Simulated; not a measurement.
# Simulated STM of 2H-VSSe, 2 layers, AA, part 3 of 3

What would an STM show on 2H-VSSe, 2 layers, AA at several biases?

Plane-wave DFT, LDA, built-in PAW (the session's first sound run).

So far, work function, upper face (eV): step 3 (images and spectra, LDA) 5.96; step 5 (another functional: hamiltonian.xc = "pbe") 5.71.

### Step 7. The same run with other settings

Another changed input: it repeats the earlier run that gave the images with basis.xc_grid to 1 and kpoints.mp_grid.shift to [0.5, 0.5, 0.0]; its output block differs too.

input.yaml

```yaml
crystal:
  lattice:
    - [3.1679913009, 0.0, 0.0]
    - [-1.5839956504, 2.7435609455, 0.0]
    - [0.0, 0.0, 26.4522789158]
  atoms:
    - { symbol: Se, position: [0.3333333333, 0.6666666667, 0.3213333727] }
    - { symbol: V, position: [0.0, 0.0, 0.3834903476], spin: 0.24 }
    - { symbol: S, position: [0.3333333333, 0.6666666667, 0.4357634579], spin: 0.01 }
    - { symbol: Se, position: [0.3333333333, 0.6666666667, 0.564225442] }
    - { symbol: V, position: [0.0, 0.0, 0.6259706149], spin: -0.27 }
    - { symbol: S, position: [0.3333333333, 0.6666666667, 0.6786666273], spin: -0.01 }
magnetization:
  spin_polarized: true
kpoints:
  mp_grid: { grid: [24, 24, 1], shift: [0.5, 0.5, 0.0] }
hamiltonian:
  xc: lda
scf:
  occupations: { method: fermi_dirac, width: 0.05 }
  convergence: { dr2_threshold: 1.0e-09 }
  n_extra_bands: 13
efield:
  axis: 3
  dipole_correction: true
  ramp_position: 0.97
  ramp_width: 0.06
output:
  band_densities: [{ e_range: [-2.0, 0] }, { e_range: [0, 2.0] }]
  write_potential: true
  write_density: true
  volumetric_format: npy
basis:
  xc_grid: 1
```

On the command line:

```
> dft run input.yaml --threads 4 --pin off --max-ram 6144MiB --backend cpu --events-out ev --progress --plain --runs-dir out
```

Run time: 4.7 min. Hardware: 4 threads of Intel Xeon Platinum 8259CL at 2.50GHz (Skylake/Cascade Lake), shared host; peak memory 3.3 GiB.

Numbers from this step:

| Property | Result |
| --- | --- |
| energy at zero smearing | -18231.3702 eV |
| total moment | -0.1308 μB |
| site moments | -0.001869, 0.1226, 0.004640, 0.003810, -0.2203, -0.008011 μB |
| work function, upper face | 5.957 eV |
| work function, lower face | 5.739 eV |
| dipole along the normal | -0.01044 e·Å |
| decay constant at -2 V | 1.489 Å⁻¹ |
| decay constant at +2 V | 1.222 Å⁻¹ |
| step between the vacuum levels | 0.2174 eV |

Tip height over the top atom over a1 and a2. Constant current at the density 1.097e-04 e/Å^3, sample bias -2 V.

Ten even steps from '0' (2.69 Å) to '9' (3.19 Å):
```
001234566777777665432100
012345677888887765432100
123456778888887765432111
234567888999888765432212
345678899999988765432222
456788999999988765433233
567789999999987765433334
667889999999887665433345
678899999999887654433445
678899999998876654434456
778899999988776544444456
778889998887765544344556
778888888877655443344556
677788877766554433344556
667777776665544333344556
666666666554443333344455
555555555444433333344445
444444444444333333344444
333333333334444444433333
222222333344444444433332
111122233444555544433222
000112334455555554433211
000122345566666655432210
000123456667776665432100
```
Columns: a1 from 0 to 0.958; rows upwards: a2 from 0 to 0.958.

Tip height over the top atom over a1 and a2. Constant current at the density 1.080e-04 e/Å^3, sample bias -2 V, tip polarisation 0.4 along the up spin.

Ten even steps from '_' (2.70 Å) to '@' (3.19 Å):
```
____..::--==++****############****++==--::..____
__..::--==++**####%%%%%%%%%%####**++==--::..____
..::--==++**####%%%%%%%%%%%%####**++==--::......
::--==++**##%%%%%%@@@@@@%%%%%%##**++==--::::..::
--==++**##%%%%@@@@@@@@@@@@%%%%##**++==--::::::::
==++**##%%%%@@@@@@@@@@@@@@%%%%##**++==----::----
++**####%%@@@@@@@@@@@@@@@@%%####**++==--------==
****##%%%%@@@@@@@@@@@@@@%%%%##****++==------==++
**##%%%%@@@@@@@@@@@@@@@@%%%%##**++====----====++
**##%%%%@@@@@@@@@@@@@@%%%%##****++====--====++**
####%%%%@@@@@@@@@@@@%%%%####**++============++**
####%%%%%%@@@@@@%%%%%%####**++++====--====++++**
####%%%%%%%%%%%%%%%%####**++++====----====++++**
**######%%%%%%######****++++====------====++++**
****############******++++====--------====++++**
******************++++======----------======++++
++++++++++++++++++========------------========++
========================--------------==========
----------------------================----------
::::::::::::--------==================--------::
........::::::----======++++++++======----::::::
______....::----====++++++++++++++====----::....
______..::::--==++++************++++==--::::..__
______..::--==++******######******++==--::..____
```
Columns: a1 from 0 to 0.958; rows upwards: a2 from 0 to 0.958.

Tip height over the top atom over a1 and a2. Constant current at the density 1.318e-04 e/Å^3, sample bias +2 V.

Ten even steps from '_' (2.91 Å) to '@' (3.09 Å):
```
______..::--==++++************++++==--::..______
____..::--==++****##########****++==--::..______
....::--==++**####%%%%%%%%####**++==--::....____
..::--==++**##%%%%%%%%%%%%####**++==--::........
::--==++**##%%%%@@@@@@@@%%%%##**++==--::........
--==++**##%%%%@@@@@@@@@@%%%%##**++==--::::::::::
==++**##%%%%@@@@@@@@@@@@%%####**++==--::::::::--
==++**##%%@@@@@@@@@@@@@@%%##**++====--::::::--==
++**##%%%%@@@@@@@@@@@@%%%%##**++==----::::----==
++**##%%%%@@@@@@@@@@%%%%##**++++==----------==++
****##%%%%@@@@@@@@%%%%##****++==------------==++
****##%%%%%%%%%%%%%%##****++====----------====++
****######%%%%######****++====------------====++
++****##########****++++====------::------====++
++++************++++++====------::::------====++
==++++++++++++++======--------::::::--------====
==================----------::::::::----------==
------------------------------------------------
::::::::::::::::::::--------------------::::::::
............::::::::------------------::::::::..
..____......::::::------========------::::::....
________....::::----==============----::::....__
________....::--====++++++++++++====--::....____
______....::--====++++******++++====--::....____
```
Columns: a1 from 0 to 0.958; rows upwards: a2 from 0 to 0.958.

Tip height over the top atom over a1 and a2. Constant current at the density 1.320e-04 e/Å^3, sample bias +2 V, tip polarisation 0.4 along the up spin.

Ten even steps from '_' (2.90 Å) to '@' (3.10 Å):
```
______..::--==++++************++++==--::..______
____..::--==++****##########****++==--::..______
....::--==++**####%%%%%%%%####**++==--::....____
..::--==++**####%%%%%%%%%%####**++==--::........
::--==++**##%%%%@@@@@@@@%%%%##**++==--::::....::
--==++**##%%%%@@@@@@@@@@%%%%##**++==--::::::::::
==++**####%%@@@@@@@@@@@@%%%%##**++==--::::::::--
==++**##%%@@@@@@@@@@@@@@%%##**++====--::::::--==
++**##%%%%@@@@@@@@@@@@%%%%##**++==----::::----==
++**##%%%%@@@@@@@@@@%%%%##**++++==----------==++
****##%%%%@@@@@@@@%%%%##****++==------------==++
****##%%%%%%%%%%%%%%##****++====----------====++
****######%%%%%%####****++====------------====++
++****##########****++++====------::------====++
++++************++++++====------::::------====++
==++++++++++++++======--------::::::--------====
==================----------::::::::----------==
------------------------------------------------
::::::::::::::::::::--------------------::::::::
..........::::::::::------------------::::::::::
..____......::::::------========------::::::....
________....::::----==============----::::....__
________..::::--====++++++++++++====--::::..____
______....::--====++++******++++====--::....____
```
Columns: a1 from 0 to 0.958; rows upwards: a2 from 0 to 0.958.

| quantity | this run | earlier run | difference |
| --- | --- | --- | --- |
| work function, upper face (eV) | 5.957 | 5.957 | 4.7e-5 |
| work function, lower face (eV) | 5.739 | 5.739 | -4.7e-5 |
| dipole along the normal (e·Å) | -0.01044 | -0.01044 | -4.5e-6 |
| total moment (μB) | -0.1308 | -0.1322 | 0.0014 |
| decay constant at -2 V (Å⁻¹) | 1.489 | 1.492 | -0.0027 |
| corrugation at -2 V, setpoint from 3 Å (Å) | 0.4953 | 0.4973 | -0.0020 |
| corrugation at -2 V, setpoint from 3 Å, polarised tip (Å) | 0.4933 | 0.4939 | -6.4e-4 |
| decay constant at +2 V (Å⁻¹) | 1.222 | 1.224 | -0.0024 |
| corrugation at +2 V, setpoint from 3 Å (Å) | 0.1869 | 0.1909 | -0.0040 |

Nothing in the table moves by 0.01 in its unit (for the dipole 0.5 % and 5e-5 e·Å).

### Step 8. Summary of results

```json
{
  "work function": "5.96 eV",
  "filled states, sample bias -0.8 V, setpoint the mean density at 3 Å": "corrugation 0.48 Å, highest over S",
  "filled states, sample bias -0.8 V, setpoint the mean density at 4.5 Å": "corrugation 0.15 Å, highest over S",
  "filled states, sample bias -2 V, setpoint the mean density at 3 Å": "corrugation 0.50 Å, highest over S",
  "filled states, sample bias -2 V, setpoint the mean density at 4.5 Å": "corrugation 0.17 Å, highest over S",
  "filled states, sample bias -3 V, setpoint the mean density at 3 Å": "corrugation 0.37 Å, highest over S",
  "filled states, sample bias -3 V, setpoint the mean density at 4.5 Å": "corrugation 0.14 Å, highest over S",
  "empty states, sample bias +0.8 V, setpoint the mean density at 3 Å": "corrugation 0.21 Å, highest over S",
  "empty states, sample bias +0.8 V, setpoint the mean density at 4.5 Å": "corrugation 0.039 Å, highest over S",
  "empty states, sample bias +2 V, setpoint the mean density at 3 Å": "corrugation 0.19 Å, highest over S",
  "empty states, sample bias +2 V, setpoint the mean density at 4.5 Å": "corrugation 0.039 Å, highest over S",
  "empty states, sample bias +3 V, setpoint the mean density at 3 Å": "corrugation 0.084 Å, highest over S",
  "empty states, sample bias +3 V, setpoint the mean density at 4.5 Å": "corrugation 0.019 Å, highest 1.8 Å off the nearest upper atom (S)"
}
```

The bright spots lie over S in the filled states and over S or, by bias and height, over a site between the upper atoms in the empty states, with corrugations from 0.019 to 0.50 Å. Between 3 and 5 Å the density falls as exp(−2κz) with κ from 1.10 to 1.50 Å⁻¹, so the current drops by a factor of 9.0 to 20 per ångström. The Tersoff-Hamann model takes an s-wave tip and leaves out forces between tip and sample. The magnetic order is the one reached from the typed start; other orders were not compared. Spin-orbit coupling is left out.

[Logs are printed without paths, hosts, clocks, repeated set-up lines and the standing remarks that a program may print on its own settings, such as how far it seeks lower states.]

[Hosts, paths, dates, database ids (printed as entryN), source tags and the programs' standing remarks are cut or masked in the printed files.]
